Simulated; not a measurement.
# A thicker film of CaSe (110) from two thinner ones

In a field along its normal an insulating film takes a dipole p. Written as a length, p/(ε₀AE), it should grow by 1 − 1/ε for each ångström added.

How it was computed: unnamed code, plane waves with PAW datasets (the program's set soft_2), PBEsol; rocksalt films relaxed at a bulk in-plane lattice constant near the measured one, then held in weak fields of both signs with a dipole correction (A is the cell's area, E the outer field).

```
     run  distance between the outer atoms (Å)  p/(ε₀AE) (Å)
 5 units                                 8.310         9.519
 8 units                                14.511        14.627
12 units                                22.761             ?
```

Q: Estimate the withheld value from the rows shown.

Two rows fix a line: slope = (14.627 − 9.519) / (14.511 − 8.310) = 0.8237, intercept 2.6742. That slope means ε = 1/(1 − 0.8237) = 5.67. At 22.761 it gives 0.8237 × 22.761 + 2.6742 = 21.422 Å, beyond the rows fitted. Rounding of the rows alone allows about ±0.003 Å there; two rows can't show whether the line holds.

The run itself gives 21.458 Å: a miss of +0.036 Å, or 0.2 % of the value. The length is met to within 1 %, though ε is more sensitive than the length: the two thickest films give ε = 5.81.

**Limits.** This is the electronic response alone. A unit is one step of the cut along the normal (a plane, a pair of planes or a cell), and the layers relax along it, away from their bulk spacing where the functional's lattice constant differs from the one held.

Measured cost of this study's runs, whether or not they are used above (PBEsol, CaSe, k-mesh 6×6×1, cutoff 420 eV), all on 4 threads of Arm Neoverse V1, shared host:

| run | atoms | runs | wall time |
| --- | --- | --- | --- |
| relaxation of atoms | 10 | 3 | 88 to 97 s each |
| SCF | 10 | 3 | 37 to 42 s each |
| relaxation of atoms | 16 | 1 | 5.8 min |
| SCF | 16 | 3 | 95 s to 1.7 min each |
| relaxation of atoms | 24 | 3 | 8.5 to 9.8 min each |
| SCF and DOS | 24 | 1 | 3.5 min |
| SCF | 24 | 2 | 3.9 to 4.4 min each |

[Logs are printed without paths, hosts, clocks, repeated set-up lines and the standing remarks that a program may print on its own settings, such as how far it seeks lower states.]
